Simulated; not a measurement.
# H-type MoS2 bilayer (3R stacking) in a perpendicular field, part 2 of 3

Aim: how the H-type MoS2 bilayer (3R stacking) screens a field along its normal, and what the field does to its bands. A positive field points along +c.

Plane-wave DFT, PBE-D3(BJ), built-in PAW.

So far. Step 2 (Relaxation): The lattice constant a goes from 3.180 to 3.154 Å.

**3. Single point, field 0, start network**

A sawtooth potential applies the field, turning back in the middle of the vacuum. With the dipole correction the typed value is the field outside the slab. The induced dipole is small, so the SCF threshold is tight.

The cell differs from the one that the last finished run ended in (c 50.025 → 27.153 Å).

input.yaml

```yaml
crystal:
  lattice:
    - [3.1535064682, 0.0, 0.0]
    - [-1.5767532341, 2.7310167125, 0.0]
    - [0.0, 0.0, 27.1527471393]
  atoms:
    - { symbol: S, position: [0.3333333333, 0.6666666667, 0.3314581745] }
    - { symbol: Mo, position: [0.0, 0.0, 0.3891937417] }
    - { symbol: S, position: [0.3333333333, 0.6666666667, 0.4467797904] }
    - { symbol: S, position: [0.6666666667, 0.3333333333, 0.5532100564] }
    - { symbol: Mo, position: [0.3333333333, 0.6666666667, 0.6108397735] }
    - { symbol: S, position: [0.6666666667, 0.3333333333, 0.6685418255] }
kpoints:
  mp_grid: { grid: [18, 18, 1] }
  band_path:
    path: [[0, 0, 0], [0.5, 0, 0], [0.33333333, 0.33333333, 0], [0, 0, 0]]
    npoints: 16
hamiltonian:
  xc: pbe
  dispersion: d3bj
scf:
  occupations: { method: fermi_dirac, width: 0.02585 }
  convergence: { dr2_threshold: 1.0e-10 }
efield:
  axis: 3
  dipole_correction: true
  ramp_position: 0.97
  ramp_width: 0.06
  amplitude: 0
output:
  dos: { projected: true, e_range: [-6, 5] }
  write_potential: true
  write_density: true
  volumetric_format: npy
  elf: true
```

Command:

```
$ dft run input.yaml --threads 2 --pin off --max-ram 4096MiB --backend cpu --events-out ev --progress --plain --runs-dir out
```

Numbers of over 12 decimals in the logs are rounded to 6 here.

The log of the run:

```text
[...]
Crystal: 6 atoms, lattice volume = 233.847 Å³
Basis set: ecut = 420 eV, 4495 PW (Γ)
Bands: 32, of which v1, the nominal top of the filled ones, is band 26 counted from 1 (25 counted from 0)
Symmetry: 6 space group operations
[...]
k-points: 37 of 324 (time reversal used)
[...]
SCF iter   1: F=—  HF=-13527.794862 eV  |F-HF|=—  |Δ(HF+E_count)|=         —  Δρ=4.01e-3  dr2=8.17e-2  ethr=1.77e-3  p=-0.000 e·Å  D=-1.03e-4 V/Å  ΔV_dip=0.00 eV  dr2_dipole=2.69e-4  V_vac-E_F(+/−)=4.81/4.81 eV  ⟨swp⟩=10.2  Hψ=6638  notcnv=0
efield: sawtooth ramp at fractional position 0.9700 (set: `efield.ramp_position`, or a place that a band, a saddle search or an elastic batch's reference lends), width 0.0600; the density the first Hamiltonian is built on has a dipole p = -0.000 e·Å; the dipole correction subtracts the counter field D = -1.03e-4 V/Å, which shifts the + side's vacuum level by +0.00 eV against the − side's; the planar-averaged density in the ramp window peaks in size at 2.4e-5 e/Å³
[...]
SCF iter   2: F=—  HF=-13527.799400 eV  |F-HF|=—  |Δ(HF+E_count)|=   4.54e-3  Δρ=2.42e-3  dr2=2.77e-2  ethr=1.57e-4  p=0.003 e·Å  D=2.20e-3 V/Å  ΔV_dip=-0.06 eV  dr2_dipole=5.61e-6  V_vac-E_F(+/−)=4.90/4.96 eV  ⟨swp⟩=3.4  Hψ=2116  notcnv=0  defer=54
[...]
SCF iter  13: F=-13527.802381 eV  HF=-13527.802381 eV  |F-HF|=3.27e-11  |Δ(HF+E_count)|=  2.00e-11  Δρ=2.28e-8  dr2=4.03e-12  ethr=1.00e-12  p=0.004 e·Å  D=2.90e-3 V/Å  ΔV_dip=-0.08 eV  dr2_dipole=8.88e-14  V_vac-E_F(+/−)=4.77/4.85 eV  ⟨swp⟩=1.0  Hψ=2479  notcnv=0
SCF 1 converged in 13 iterations: F = -13527.802381 eV  dr2 = 4.03e-12
[...]
NSCF: frozen V_eff on 49 k-points
efield: sawtooth ramp at fractional position 0.9700 (kept from the solve that this one continues, or follows in the run), width 0.0600; the density the first Hamiltonian is built on has a dipole p = 0.004 e·Å; the dipole correction subtracts the counter field D = 2.90e-3 V/Å, which shifts the + side's vacuum level by -0.08 eV against the − side's; the planar-averaged density in the ramp window peaks in size at 3.4e-6 e/Å³
WARN: The output density's exchange-correlation potential varies sharply where the density is thin. Do not read a vacuum level from v_tot or v_xc, or from such a field of the output density. On a cell that repeats whose density bears no net charge and no dipole along the vacuum's axis use v_es (v_loc + v_h of the components); under efield.dipole_correction with no amplitude use v_es + v_field, which holds any externa [...]
SCF converged after 13 iterations
Free energy (F): -13527.802381 eV
[...]
Internal energy: -13527.802381 eV  (E = F + TS)
E sigma→0 (E₀):  -13527.802381 eV
Fermi energy:    2.594185 eV
Dipole field:    D = 0.002905 V/Å  (p = 0.003755 e·Å, saw-weighted, corrected)
Work function:   Φ+ = 4.7666 eV   Φ− = 4.8455 eV
Levels:          The Fermi level and band energies are counted from a zero that moves with the ramp; work functions are not
[...]
--- Band table (eV; the first three rows and the last of 37) ---
  k-point 0: bands = [... 22 lower, 0.0510, 0.2099, 1.2075, 2.0226, 4.2460, 4.2460, 4.3389, 4.3389, ... 2 higher]
  k-point 1: bands = [... 22 lower, 0.0917, 0.4505, 1.2027, 1.9557, 4.1914, 4.2702, 4.3165, 4.3858, ... 2 higher]
  k-point 2: bands = [... 22 lower, 0.1827, 0.6260, 1.1660, 1.7393, 4.0531, 4.0775, 4.1496, 4.2530, ... 2 higher]
  k-point 36: bands = [... 22 lower, -0.7976, -0.6326, 1.4316, 1.5173, 3.2111, 3.2830, 4.4319, 4.4467, ... 2 higher]
```

Run time: 44 s. Hardware: 2 threads of Intel Xeon at 2.50GHz (Skylake/Cascade Lake), shared host; peak memory 0.64 GiB.

Numbers from this step:

```yaml
gap_on_the_k_mesh: 1.188 eV
dipole_along_the_normal: 0.003755 e·Å
gap_along_the_path: 1.188 eV
smallest_direct_gap_along_the_path: 1.694 eV
step_between_the_vacuum_levels: -0.07889 eV
ionisation_energy_upper_face: 5.338 eV
electron_affinity_upper_face: 4.150 eV
ionisation_energy_lower_face: 5.417 eV
gap_the_smaller_of_path_and_mesh: 1.188 eV
```

Running mean over a fixed 2.7 Å (it still follows the layers) of the planar mean; the ramp of the sawtooth is left out. Electron's electrostatic potential energy less the Fermi level against z:

z (Å), electron's electrostatic potential energy less the Fermi level (eV) and a bar from the least value:
```
      3.5        4.8 ##############################
      4.0        4.8 ##############################
      4.5        4.8 ##############################
      5.0        4.8 ##############################
      5.5        4.8 ##############################
      6.0        4.8 ##############################
      6.5        4.7 ##############################
      7.0        4.0 #############################
      7.5        2.1 #########################
      8.0       -0.5 #####################
      8.5       -2.8 ################
      9.0       -6.1 ###########
      9.5      -10.2 ###
     10.0      -12.0 
     10.5      -11.9 
     11.0      -12.0 
     11.5      -11.1 ##
     12.0       -7.3 ########
     12.5       -3.7 ###############
     13.0       -1.9 ##################
     13.5       -1.3 ###################
     14.0       -1.6 ###################
     14.5       -3.0 ################
     15.0       -6.1 ###########
     15.5      -10.2 ###
     16.0      -12.1 
     16.5      -12.0 
     17.0      -12.1 
     17.5      -11.2 ##
     18.0       -7.5 ########
     18.5       -3.7 ###############
     19.0       -1.3 ###################
     19.5        1.2 ########################
     20.0        3.5 ############################
     20.5        4.5 #############################
     21.0        4.7 ##############################
     21.5        4.8 ##############################
     22.0        4.8 ##############################
     22.5        4.8 ##############################
     23.0        4.8 ##############################
     23.5        4.8 ##############################
     24.0        4.8 ##############################
```

The density of states has structure finer than the step of the table below, so its rows give means over 0.2 eV, whole bins alone (the curve runs from -6 to 1.5 eV). Peaks (eV: height): -4.98: 10.3, -4.40: 8.22, -4.26: 24.1, -2.88: 10.4, -1.97: 10.3, 1.11: 9.25, 1.25: 12.3.

The density of states by energy, zero at the Fermi level of the run, which the smearing sets inside the gap; means over each step:

energy (eV), density of states (states/eV a cell) and a bar:
```
     -5.8        2.1 #######
     -5.6        1.6 #####
     -5.4        2.2 #######
     -5.2        5.2 #################
     -5.0        8.4 ############################
     -4.8        5.6 ###################
     -4.6        3.5 ############
     -4.4        6.0 ####################
     -4.2        9.0 ##############################
     -4.0        4.5 ###############
     -3.8        3.1 ##########
     -3.6        3.3 ###########
     -3.4        3.5 ############
     -3.2        5.7 ###################
     -3.0        7.6 #########################
     -2.8        6.4 #####################
     -2.6        4.7 ################
     -2.4        5.1 #################
     -2.2        2.8 #########
     -2.0        6.1 ####################
     -1.8        6.1 ####################
     -1.6        4.6 ###############
     -1.4        3.3 ###########
     -1.2        1.2 ####
     -1.0        0.3 #
     -0.8        0.3 #
     -0.6        0.2 #
     -0.4        0.0 
     -0.2        0.0 
      0.0        0.0 
      0.2        0.0 
      0.4        0.0 
      0.6        0.6 ##
      0.8        3.8 #############
      1.0        5.4 ##################
      1.2        8.1 ###########################
      1.4        8.5 ############################
```

Projected DOS per atom over height of the atomic layer and energy from the Fermi level. Layers: S Mo S S Mo S from below.

Values in states/eV, 22 rows by 6 columns, each cell a mean:
```
0.88 2.76 0.62 0.67 2.63 0.95
0.47 1.93 0.44 0.51 2.47 0.52
0.12 0.51 0.16 0.25 0.82 0.21
0.00 0.00 0.00 0.00 0.00 0.00
0.00 0.00 0.00 0.00 0.00 0.00
0.00 0.00 0.00 0.00 0.00 0.00
0.01 0.07 0.06 0.05 0.05 0.00
0.02 0.21 0.09 0.06 0.09 0.01
0.24 1.06 0.24 0.19 0.86 0.18
0.49 1.75 0.48 0.45 1.57 0.43
0.77 0.86 0.61 0.50 1.35 0.70
0.97 0.40 0.95 0.93 0.35 0.92
1.26 0.72 1.11 0.97 0.61 0.99
1.06 1.05 1.10 1.39 1.16 1.47
0.44 0.72 0.46 0.52 0.64 0.51
0.48 0.66 0.47 0.48 0.70 0.47
1.28 1.44 1.31 0.93 1.02 0.87
0.85 0.79 0.66 0.93 1.12 1.06
1.02 0.93 0.93 0.83 0.83 0.94
0.85 0.87 1.02 1.17 1.06 1.13
0.33 0.24 0.30 0.32 0.29 0.33
0.67 0.51 0.53 0.42 0.41 0.47
```
Columns: height of the atomic layer (Å) from 9 to 18.2 (not evenly spaced); rows upwards: energy from the Fermi level (eV) from -5.96 to 1.51.

The electronic bands at the labelled points (eV, zero at the Fermi level of the run, which the smearing sets inside the gap):

```csv
point,band 23,band 24,band 25,band 26,band 27,band 28,band 29,band 30
Γ,-2.54,-2.38,-1.39,-0.57,1.65,1.65,1.74,1.74
halfway,-2.69,-2.26,-1.93,-1.79,0.88,1.20,1.31,1.36
M,-2.12,-1.97,-1.83,-1.71,1.19,1.27,1.66,1.79
halfway,-3.13,-2.96,-1.48,-1.37,1.07,1.14,1.91,2.06
K,-3.39,-3.23,-1.16,-1.08,0.62,0.69,1.84,1.85
halfway,-2.28,-2.07,-1.96,-1.89,0.63,0.99,1.38,1.42
Γ,-2.54,-2.38,-1.39,-0.57,1.65,1.65,1.74,1.74
```

Electrostatic potential energy in the ca plane at fractional y = 0.667, with atoms of S and Mo within 0.2 Å of it. With pseudopotentials it is smooth inside the atoms' cores, unlike the true potential.

Ten even steps from '0' (-44 eV) to '9' (7 eV), each cell a mean:
```
99999999999999999999988655789999999877888888
99999999999999999999988655789999999877888888
99999999999999999998788777888889999888876678
99999999999999999973247888753368999998730037
99999999999999999841215888622227999998500004
99999999999999999842314898622227999998500004
99999999999999999973237888742258999998720026
99999999999999999997778777887789999988875578
```
Columns run along c (16.0 Å, from fractional 0.07 to 0.65 of the cell; values clipped at the 3rd and 97th percentile), rows up along a (3.2 Å). Atoms in or near the plane, at fractional coordinates: S at (0.33, 0.33), S at (0.45, 0.33), Mo at (0.61, 0.33).

Valence density in the ca plane at fractional y = 0.667, with atoms of S and Mo within 0.2 Å of it. It is the smooth field of the valence electrons, not physical close to the nuclei.

Values in e/Å³, 5 rows by 16 columns, each cell a mean:
```
0.0 0.0 0.0 0.0 0.0 0.0 0.1 0.2 0.6 0.5 0.2 0.1 0.2 0.5 0.3 0.3
0.0 0.0 0.0 0.0 0.0 0.0 0.1 0.5 0.5 0.5 0.5 0.1 0.2 0.4 0.6 0.5
0.0 0.0 0.0 0.0 0.0 0.0 0.5 0.9 0.5 0.6 0.9 0.5 0.1 0.3 3.2 2.6
0.0 0.0 0.0 0.0 0.0 0.0 0.6 0.8 0.5 0.6 0.8 0.5 0.1 0.3 4.2 3.4
0.0 0.0 0.0 0.0 0.0 0.0 0.3 0.7 0.5 0.5 0.7 0.2 0.1 0.3 1.1 0.9
```
Columns run along c (16.0 Å, from fractional 0.07 to 0.65 of the cell), rows up along a (3.2 Å). Atoms in or near the plane, at fractional coordinates: S at (0.33, 0.33), S at (0.45, 0.33), Mo at (0.61, 0.33).

ELF in the ca plane at fractional y = 0.667, with atoms of S and Mo within 0.2 Å of it. It is the smooth field of the valence electrons, not physical close to the nuclei.

Ten even steps from '0' (0.00) to '9' (0.93), each cell a mean:
```
00000000000000000112331243123320026887642236
00000000000000000012221243122210026887642246
00000000000000013567774222367764014677422224
00000000000000247998887412688898301344247742
00000000000001368996157523762399600012376674
00000000000001369995147523761399610012376574
00000000000000257998787413687899400233257752
00000000000000013678875222478875103666423324
```
Columns run along c (16.0 Å, from fractional 0.07 to 0.65 of the cell), rows up along a (3.2 Å). Atoms in or near the plane, at fractional coordinates: S at (0.33, 0.33), S at (0.45, 0.33), Mo at (0.61, 0.33).

The gap is 1.19 eV, with the valence edge 5.34 eV and the conduction edge 4.15 eV under the upper vacuum level.

**4. Single point, field 0.05 V/Å**

Edit input.yaml of step 3 so:

```diff
@@ -28,5 +28,4 @@
   ramp_width: 0.06
-  amplitude: 0
+  amplitude: 0.05
 output:
-  dos: { projected: true, e_range: [-6, 5] }
   write_potential: true
@@ -34,2 +33 @@
   volumetric_format: npy
-  elf: true
```

The log of the run:

```text
[...]
Crystal: 6 atoms, lattice volume = 233.847 Å³
Basis set: ecut = 420 eV, 4495 PW (Γ)
Bands: 32, of which v1, the nominal top of the filled ones, is band 26 counted from 1 (25 counted from 0)
Symmetry: 6 space group operations
[...]
k-points: 37 of 324 (time reversal used)
[...]
k-point 0: bands = [... 22 lower, 0.0319, 0.2092, 1.2085, 2.0214, 4.2553, 4.2553, 4.3330, 4.3330, ... 2 higher]
  k-point 1: bands = [... 22 lower, 0.0928, 0.4485, 1.2037, 1.9544, 4.2047, 4.2602, 4.3226, 4.3949, ... 2 higher]
  k-point 2: bands = [... 22 lower, 0.1846, 0.6242, 1.1673, 1.7375, 4.0604, 4.0933, 4.1312, 4.2606, ... 2 higher]
  k-point 36: bands = [... 22 lower, -0.7769, -0.6495, 1.4521, 1.4968, 3.2315, 3.2624, 4.4328, 4.4525, ... 2 higher]
[key lines of the parts left out:]
SCF converged after 14 iterations
Free energy (F): -13527.803182 eV
Fermi energy:    2.596985 eV
Dipole field:    D = 0.021903 V/Å  (p = 0.028306 e·Å, saw-weighted, corrected)
```

The job ended after 43 s (2 threads; peak memory 0.62 GiB).

The dipole is 0.0283 e·Å, 0.0246 e·Å from its value without field, and the gap 1.207 eV.

**5. Atoms held, field -0.05 V/Å**

Edit input.yaml of step 4 so:

```diff
@@ -28,3 +28,3 @@
   ramp_width: 0.06
-  amplitude: 0.05
+  amplitude: -0.05
 output:
```

The log of the run:

```text
[...]
Crystal: 6 atoms, lattice volume = 233.847 Å³
Basis set: ecut = 420 eV, 4495 PW (Γ)
Bands: 32, of which v1, the nominal top of the filled ones, is band 26 counted from 1 (25 counted from 0)
Symmetry: 6 space group operations
[...]
k-points: 37 of 324 (time reversal used)
[...]
k-point 0: bands = [... 22 lower, 0.0710, 0.2106, 1.2062, 2.0245, 4.2313, 4.2313, 4.3478, 4.3478, ... 2 higher]
  k-point 1: bands = [... 22 lower, 0.0898, 0.4533, 1.2014, 1.9578, 4.1735, 4.2812, 4.3056, 4.3749, ... 2 higher]
  k-point 2: bands = [... 22 lower, 0.1793, 0.6281, 1.1645, 1.7420, 4.0359, 4.0655, 4.1709, 4.2413, ... 2 higher]
  k-point 36: bands = [... 22 lower, -0.8184, -0.6154, 1.4109, 1.5377, 3.1904, 3.3034, 4.4111, 4.4597, ... 2 higher]
[key lines of the parts left out:]
SCF converged after 15 iterations
Free energy (F): -13527.802807 eV
Fermi energy:    2.589850 eV
Dipole field:    D = -0.016092 V/Å  (p = -0.020796 e·Å, saw-weighted, corrected)
```

Elapsed: 49 s, on 2 threads; peak memory 0.62 GiB.

The dipole is -0.0208 e·Å, -0.0246 e·Å from its value without field, and the gap 1.166 eV.

**6. Single point, field 0.1 V/Å**

Edit input.yaml of step 5 so:

```diff
@@ -26,5 +26,5 @@
   dipole_correction: true
-  ramp_position: 0.97
-  ramp_width: 0.06
-  amplitude: -0.05
+  ramp_position: 0.954
+  ramp_width: 0.0921
+  amplitude: 0.1
 output:
```

The log of the run:

```text
[...]
Crystal: 6 atoms, lattice volume = 233.847 Å³
Basis set: ecut = 420 eV, 4495 PW (Γ)
Bands: 32, of which v1, the nominal top of the filled ones, is band 26 counted from 1 (25 counted from 0)
Symmetry: 6 space group operations
[...]
k-points: 37 of 324 (time reversal used)
[...]
k-point 0: bands = [... 22 lower, 0.0234, 0.2084, 1.2089, 2.0207, 4.2557, 4.2557, 4.3342, 4.3342, ... 2 higher]
  k-point 1: bands = [... 22 lower, 0.0928, 0.4472, 1.2043, 1.9536, 4.2064, 4.2595, 4.3226, 4.3944, ... 2 higher]
  k-point 2: bands = [... 22 lower, 0.1849, 0.6226, 1.1683, 1.7364, 4.0574, 4.1020, 4.1264, 4.2629, ... 2 higher]
  k-point 36: bands = [... 22 lower, -0.7564, -0.6663, 1.4724, 1.4761, 3.2416, 3.2517, 4.4180, 4.4729, ... 2 higher]
[key lines of the parts left out:]
SCF converged after 14 iterations
Free energy (F): -13527.805211 eV
Fermi energy:    2.597845 eV
Dipole field:    D = 0.040900 V/Å  (p = 0.052856 e·Å, saw-weighted, corrected)
```

Wall time 45 s (2 threads); peak memory 0.62 GiB; 89 s of CPU time.

The dipole is 0.0529 e·Å, 0.0491 e·Å from its value without field, and the gap 1.209 eV.

**7. Single point, field -0.1 V/Å**

Edit input.yaml of step 6 so:

```diff
@@ -28,3 +28,3 @@
   ramp_width: 0.0921
-  amplitude: 0.1
+  amplitude: -0.1
 output:
```

The log of the run:

```text
[...]
Crystal: 6 atoms, lattice volume = 233.847 Å³
Basis set: ecut = 420 eV, 4495 PW (Γ)
Bands: 32, of which v1, the nominal top of the filled ones, is band 26 counted from 1 (25 counted from 0)
Symmetry: 6 space group operations
[...]
k-points: 37 of 324 (time reversal used)
[...]
k-point 0: bands = [... 22 lower, 0.0913, 0.2113, 1.2046, 2.0271, 4.2140, 4.2140, 4.3559, 4.3559, ... 2 higher]
  k-point 1: bands = [... 22 lower, 0.0872, 0.4569, 1.2000, 1.9606, 4.1540, 4.2875, 4.2914, 4.3684, ... 2 higher]
  k-point 2: bands = [... 22 lower, 0.1747, 0.6306, 1.1630, 1.7456, 4.0141, 4.0546, 4.1932, 4.2270, ... 2 higher]
  k-point 36: bands = [... 22 lower, -0.8391, -0.5980, 1.3902, 1.5580, 3.1697, 3.3238, 4.3903, 4.4720, ... 2 higher]
[key lines of the parts left out:]
SCF converged after 15 iterations
Free energy (F): -13527.804461 eV
Fermi energy:    2.584421 eV
Dipole field:    D = -0.035089 V/Å  (p = -0.045346 e·Å, saw-weighted, corrected)
```

It took 49 s on 2 threads; peak memory 0.62 GiB.

The dipole is -0.0453 e·Å, -0.0491 e·Å from its value without field, and the gap 1.143 eV.

**8. Single point, field 0.2 V/Å**

Edit input.yaml of step 7 so:

```diff
@@ -28,3 +28,3 @@
   ramp_width: 0.0921
-  amplitude: -0.1
+  amplitude: 0.2
 output:
```

The log of the run:

```text
[...]
Crystal: 6 atoms, lattice volume = 233.847 Å³
Basis set: ecut = 420 eV, 4495 PW (Γ)
Bands: 32, of which v1, the nominal top of the filled ones, is band 26 counted from 1 (25 counted from 0)
Symmetry: 6 space group operations
[...]
k-points: 37 of 324 (time reversal used)
[...]
k-point 0: bands = [... 22 lower, 0.0576, 0.2067, 1.2087, 2.0213, 4.2331, 4.2331, 4.3558, 4.3558, ... 2 higher]
  k-point 1: bands = [... 22 lower, 0.0903, 0.4473, 1.2046, 1.9542, 4.1781, 4.2858, 4.3062, 4.3665, ... 2 higher]
  k-point 2: bands = [... 22 lower, 0.1812, 0.6208, 1.1698, 1.7371, 4.0275, 4.0837, 4.1654, 4.2506, ... 2 higher]
  k-point 36: bands = [... 22 lower, -0.7156, -0.6987, 1.4342, 1.5124, 3.1996, 3.2917, 4.3866, 4.5131, ... 2 higher]
[key lines of the parts left out:]
SCF converged after 15 iterations
Free energy (F): -13527.812952 eV
Fermi energy:    2.593173 eV
Dipole field:    D = 0.078904 V/Å  (p = 0.101969 e·Å, saw-weighted, corrected)
```

The job ended after 52 s (2 threads; peak memory 0.61 GiB).

The dipole is 0.102 e·Å, 0.0982 e·Å from its value without field, and the gap 1.178 eV.

(Continued in part 3 of 3.)

[Logs are printed without paths, hosts, clocks, repeated set-up lines and the standing remarks that a program may print on its own settings, such as how far it seeks lower states.]

[Hosts, paths, dates, database ids (printed as entryN), source tags and the programs' standing remarks are cut or masked in the printed files.]

[Maps of the electrostatic potential energy from the program leave out the sawtooth potential of an applied field or a dipole correction, so their vacuum need not be flat; planar profiles and work functions include it.]

[The density of states shown here was stored with 400 of the rows of the run's finer table, so its peaks can read low, often by over a quarter, or be missed, and its means over a window can be off by a tenth or more.]
